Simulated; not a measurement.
## A defect in a wire: Mo wire along [111], 3 atoms a period, Fe placed on top of one Mo

What does the defect do to the conductance?

Calculated with an electronic-structure code; DFT PBE, plane waves, PAW; relaxation of a wire's period, in the first sound run; inputs show where later runs differ.

Most raw output is cut from this account.

## (1) The starting structure

The cell holds 3 atoms: 3 Mo. Cell: a = 9.034 Å, b = 9.380 Å, c = 2.737 Å, α = 90.0°, β = 90.0°, γ = 90.0°. Vacuum lies along a and b. The structure's axis is c.

## (2) Relaxation of atoms and period

Band widths follow the bond lengths, so the wire is relaxed first. The atoms and the third cell vector are free; the box across stays fixed as vacuum. A Fermi-Dirac smearing is set since the result may be a metal. The pressure printed is a third of the stress's trace over the whole box, vacuum included; only the stress along the axis is relaxed.

Contents of input.yaml:

```yaml
crystal:
  lattice:
    - [9.034, 0.0, 0.0]
    - [0.0, 9.38, 0.0]
    - [0.0, 0.0, 2.736640276]
  atoms:
    - { symbol: Mo, position: [0.376355988, 0.362473348, 0.0] }
    - { symbol: Mo, position: [0.376355988, 0.637540426, 0.333333333] }
    - { symbol: Mo, position: [0.623694646, 0.500006887, 0.666666667] }
kpoints:
  mp_grid: { grid: [1, 1, 30] }
scf:
  occupations: { method: fermi_dirac, width: 0.05 }
hamiltonian:
  xc: pbe
relax:
  cell: { fix: [a, b, alpha, beta, gamma] }
  max_steps: 60
```

Command:

```console
$ dft run input.yaml --threads 4 --pin off --max-ram 16384MiB --backend cpu --events-out ev --progress --plain --runs-dir out
```

The job ended after 24 s (4 threads of Arm Neoverse V1, shared host; peak memory 0.49 GiB; 87 s of CPU time).

Relaxation path:

```
step  energy less that of the first step (eV)  largest force component (eV/Å)  pressure (GPa)  volume (Å³)
   1                                   0.0000                          3.8610           -6.79       231.90
   2                                  -1.5690                          0.1135           -0.63       227.58
   3                                  -1.5974                          0.0413           -0.08       223.09
   4                                  -1.5995                          0.0828           -0.01       221.11
   5                                  -1.6001                          0.0407            0.07       221.45
   6                                  -1.6007                          0.0711            0.06       221.41
   7                                  -1.6000                          0.0782            0.02       221.52
   8                                  -1.6014                          0.0236           -0.01       221.62
   9                                  -1.6015                          0.0005            0.02       221.57
 10*                                  -1.6010                          0.0005            0.02       221.57
```

Relaxation steps marked * repeat the geometry before them on a plane-wave basis chosen anew for their cell, so energy and pressure can jump there. Relaxation step 7 was tried and not accepted.

The run keeps the 2 symmetry operations that it works with, so distortions that break them were not tested.

```
cell as run  before  after  change
      c (Å)   2.737  2.615  -4.5 %
```

The atoms that moved most (Å, along periodic axes as changes of fractional coordinates times the final cell, across vacuum about the mean position):

```
atom      dx      dy      dz  length
 Mo1   0.086   0.167   0.040   0.192
 Mo2   0.086  -0.167  -0.040   0.192
 Mo3  -0.171   0.000   0.000   0.171
```

The relaxed structure:

```
Mo
1.0
     9.03400    0.00000    0.00000
     0.00000    9.38000    0.00000
     0.00000    0.00000    2.61479
Mo
3
Direct
  0.38582 0.38028 0.01528
  0.38582 0.61972 0.31805
  0.60476 0.50000 0.66667
```

This step gave:

```
energy at zero smearing    : -14860.5257 eV
cell length along the wire : 2.615 Å
```

The cell's length comes to 2.615 Å with spin left out.

## (3) The perfect wire

This step: DFT PBE, plane waves, PAW; channels and complex bands of a perfect wire.

At the relaxed period the Bloch states of the perfect wire are found at each energy: those that move forward count the open channels, and those that decay describe how a disturbance dies away inside the wire itself. An energy step of 0.05 eV is too coarse for the program's thermal average, and saves time.

Contents of input.yaml:

```yaml
crystal:
  lattice:
    - [9.034, 0.0, 0.0]
    - [0.0, 9.38, 0.0]
    - [0.0, 0.0, 2.6147931865]
  atoms:
    - { symbol: Mo, position: [0.385824073, 0.380275258, 0.015281082] }
    - { symbol: Mo, position: [0.385824073, 0.619724742, 0.318052251] }
    - { symbol: Mo, position: [0.604758475, 0.5, 0.666666667] }
kpoints:
  mp_grid: { grid: [1, 1, 31] }
scf:
  occupations: { method: fermi_dirac, width: 0.05 }
hamiltonian:
  xc: pbe
output:
  transmission:
    e_range: [-1.5, 1.5]
    de: 0.05
    kmesh: [1, 1]
    reduced_basis: true
    leads: [[0, 0]]
basis:
  ecutwfc: "340 eV"
```

It took 31 s on 4 threads; peak memory 0.82 GiB; 1.7 min of CPU time.

Numbers from this step:

- energy at zero smearing: -14860.5072 eV
- channels at the energy nearest the Fermi level, one spin: 4
- band gap: 0 eV

The open channels of the lead, one spin by energy, zero at the Fermi level:

energy (eV), open channels of the lead, one spin and a bar from the least value:
```
    -1.50       5.00 ###############
    -1.35       5.00 ###############
    -1.20       3.00 
    -1.05       3.00 
    -0.95       5.00 ###############
    -0.80       5.00 ###############
    -0.65       5.00 ###############
    -0.50       5.00 ###############
    -0.35       7.00 ##############################
    -0.20       6.00 ######################
    -0.05       6.00 ######################
     0.00       4.00 ########
     0.05       6.00 ######################
     0.20       7.00 ##############################
     0.35       6.00 ######################
     0.50       4.00 ########
     0.65       4.00 ########
     0.80       4.00 ########
     0.95       5.00 ###############
     1.05       5.00 ###############
     1.20       4.00 ########
     1.35       3.00 
     1.50       5.00 ###############
```

The slowest values at each energy, most degenerate partners merged, listed up to 1.5 1/Å. Table of Im kz of the slowest decaying states by energy, zero at the Fermi level:

```
energy (eV)  decay 1 (Å⁻¹)  decay 2 (Å⁻¹)  decay 3 (Å⁻¹)  decay 4 (Å⁻¹)
     -1.400          0.180          0.313          0.365          0.452
     -1.200         0.0738          0.134          0.296          0.391
     -1.000         0.0552          0.110          0.276          0.403
     -0.800          0.112          0.253          0.405          0.461
     -0.600         0.0814          0.225          0.400          0.449
     -0.400          0.201          0.388          0.429          0.595
     -0.200         0.0537          0.197          0.370          0.402
      0.000         0.0223         0.0443          0.191          0.356
      0.200          0.178          0.325          0.393          0.443
      0.400          0.154          0.255          0.281          0.430
      0.600          0.108          0.120          0.254          0.359
      0.800         0.0532          0.156          0.273          0.431
      1.000          0.104          0.147          0.269          0.404
      1.200         0.0285         0.0777          0.146          0.241
      1.400          0.114          0.166          0.187          0.262
```

At the computed energy nearest the Fermi level there are 4 channels a spin.

## (4) Relaxation of the scattering region

This step: DFT PBE, plane waves, PAW; relaxation of a junction in a wire, ends held.

System of this step: Mo wire along [111], 3 atoms a period, Fe placed on top of one Mo. The cell holds 28 atoms: 27 Mo and 1 Fe. Its edges and angles: a = 9.034 Å, b = 9.380 Å, c = 23.533 Å, α = 90.0°, β = 90.0°, γ = 90.0°. Regions: held atoms, 18 atoms (18 Mo); free atoms, 10 atoms (9 Mo and 1 Fe). Vacuum lies along a and b. The structure's axis is c.

10 atoms at the defect are free to relax, while 18 stay where the perfect wire has them, so that the ends still repeat as a lead. The cutoff is set under the files' recommended one to save time.

Contents of input.yaml:

```yaml
crystal:
  lattice:
    - [9.034, 0.0, 0.0]
    - [0.0, 9.38, 0.0]
    - [0.0, 0.0, 23.5331386786]
  atoms:
    - { symbol: Mo, position: [0.385824073, 0.380275258, 0.001697898] }
    - { symbol: Mo, position: [0.385824073, 0.619724742, 0.035339139] }
    - { symbol: Mo, position: [0.604758475, 0.5, 0.074074074] }
    - { symbol: Mo, position: [0.385824073, 0.380275258, 0.112809009] }
    - { symbol: Mo, position: [0.385824073, 0.619724742, 0.14645025] }
    - { symbol: Mo, position: [0.604758475, 0.5, 0.185185185] }
    - { symbol: Mo, position: [0.385824073, 0.380275258, 0.22392012] }
    - { symbol: Mo, position: [0.385824073, 0.619724742, 0.257561361] }
[... 16 atom lines left out ...]
    - { symbol: Mo, position: [0.385824073, 0.380275258, 0.890586787] }
    - { symbol: Mo, position: [0.385824073, 0.619724742, 0.924228028] }
    - { symbol: Mo, position: [0.604758475, 0.5, 0.962962963] }
    - { symbol: Fe, position: [0.178602812, 0.850235708, 0.479783583], spin: 3.0 }
magnetization:
  spin_polarized: true
kpoints:
  mp_grid: { grid: [1, 1, 1] }
scf:
  occupations: { method: fermi_dirac, width: 0.1 }
hamiltonian:
  xc: pbe
relax:
  constraints:
    - { sites: [0, 1, 2, 3, 4, 5, 6, 7, 8, 18, 19, 20, 21, 22, 23, 24, 25, 26] }
  f_tol: 0.07
  max_steps: 30
basis:
  ecutwfc: "340 eV"
```

Wall time 13 min (4 threads); peak memory 2.2 GiB; 50 min of CPU time.

The steps of the relaxation (22 of 28):

```
step  energy less that of the first step (eV)  largest force component (eV/Å)
   1                                   0.0000                          1.3393
   2                                  -0.3365                          1.1019
   4                                  -0.8262                          0.3078
   5                                  -0.9128                          0.1996
   6                                  -0.9499                          0.1798
   7                                  -0.9976                          0.2627
   9                                  -1.1204                          0.2430
  10                                  -1.1650                          0.4341
  11                                  -1.2090                          0.1455
  13                                  -1.2296                          0.0991
  14                                  -1.2417                          0.1369
  15                                  -1.2651                          0.1847
  16                                  -1.3024                          0.2594
  18                                  -1.4585                          0.5072
  19                                  -1.6056                          0.6897
  20                                  -1.7931                          0.7047
  22                                  -2.0595                          0.2677
  23                                  -2.1192                          0.1693
  24                                  -2.1576                          0.1273
  25                                  -2.1796                          0.0972
  27                                  -2.1559                          0.3041
  28                                  -2.1866                          0.0152
```

Relaxation step 27 was tried and not accepted.

The atoms that moved most (Å):

```
atom      dx      dy      dz  length
Fe28   0.034  -3.295  -1.674   3.696
Mo13   0.070  -0.101  -0.059   0.137
Mo11   0.031   0.082   0.063   0.108
Mo14  -0.079  -0.014   0.055   0.097
Mo16   0.055  -0.043  -0.055   0.089
Mo15  -0.009   0.006   0.049   0.050
Mo10  -0.025  -0.004  -0.037   0.044
Mo12   0.013   0.030   0.007   0.033
```

Final coordinates:

```cif
data_structure
_symmetry_space_group_name_H-M 'P 1'
_symmetry_Int_Tables_number 1
_cell_length_a 9.0340
_cell_length_b 9.3800
_cell_length_c 23.5331
_cell_angle_alpha 90.000
_cell_angle_beta 90.000
_cell_angle_gamma 90.000
_cell_volume 1994.17
loop_
_atom_site_label
_atom_site_type_symbol
_atom_site_fract_x
_atom_site_fract_y
_atom_site_fract_z
_atom_site_occupancy
Mo1 Mo 0.38582 0.38028 0.00170 1
Mo2 Mo 0.38582 0.61972 0.03534 1
Mo3 Mo 0.60476 0.50000 0.07407 1
Mo4 Mo 0.38582 0.38028 0.11281 1
Mo5 Mo 0.38582 0.61972 0.14645 1
Mo6 Mo 0.60476 0.50000 0.18519 1
Mo7 Mo 0.38582 0.38028 0.22392 1
Mo8 Mo 0.38582 0.61972 0.25756 1
Mo9 Mo 0.60476 0.50000 0.29630 1
Mo10 Mo 0.38306 0.37980 0.33348 1
Mo11 Mo 0.38926 0.62851 0.37134 1
Mo12 Mo 0.60619 0.50318 0.40772 1
Mo13 Mo 0.39357 0.36947 0.44362 1
Mo14 Mo 0.37703 0.61828 0.48210 1
Mo15 Mo 0.60378 0.50063 0.52060 1
Mo16 Mo 0.39188 0.37572 0.55491 1
Mo17 Mo 0.38288 0.62113 0.59133 1
Mo18 Mo 0.60372 0.50055 0.63056 1
Mo19 Mo 0.38582 0.38028 0.66836 1
Mo20 Mo 0.38582 0.61972 0.70201 1
Mo21 Mo 0.60476 0.50000 0.74074 1
Mo22 Mo 0.38582 0.38028 0.77948 1
Mo23 Mo 0.38582 0.61972 0.81312 1
Mo24 Mo 0.60476 0.50000 0.85185 1
Mo25 Mo 0.38582 0.38028 0.89059 1
Mo26 Mo 0.38582 0.61972 0.92423 1
Mo27 Mo 0.60476 0.50000 0.96296 1
Fe28 Fe 0.18235 0.49900 0.40865 1
```

This step gave:

| Item | Value |
| --- | --- |
| energy at zero smearing | -138224.2730 eV |
| total moment | -0.7518 μB |
| absolute moment | 6.743 μB |

Site moment by element, in μB:

```
element  atoms   mean  spread (r.m.s.)  least  largest
     Mo     27  -0.05             0.04  -0.14    -0.01
     Fe      1   2.48             0.00   2.48     2.48
```

The atoms farthest from the mean of their element:

```
atom        x, y, z (Å)  site moment (μB)
 Mo9   5.46, 4.69, 6.97             -0.14
Mo14  3.41, 5.80, 11.35             -0.13
Mo15  5.45, 4.70, 12.25             -0.12
Mo17  3.46, 5.83, 13.92             -0.12
Mo10   3.46, 3.56, 7.85             -0.10
Mo16  3.54, 3.52, 13.06             -0.01
Mo20  3.49, 5.81, 16.52             -0.01
 Mo8   3.49, 5.81, 6.06             -0.01
```

The largest force component on a free atom ends at 0.015 eV/Å, under the limit of 0.07. Fe ends nearest to Mo at 2.40 Å, Mo at 2.41 Å, Mo at 2.71 Å and Mo at 2.77 Å; its sphere holds +2.48 μB.

(Continued in part 2 of 2.)

[Logs are printed without paths, hosts, clocks, repeated set-up lines and the standing remarks that a program may print on its own settings, such as how far it seeks lower states.]

[Hosts, paths, dates, database ids (printed as entryN), source tags and the programs' standing remarks are cut or masked in the printed files.]
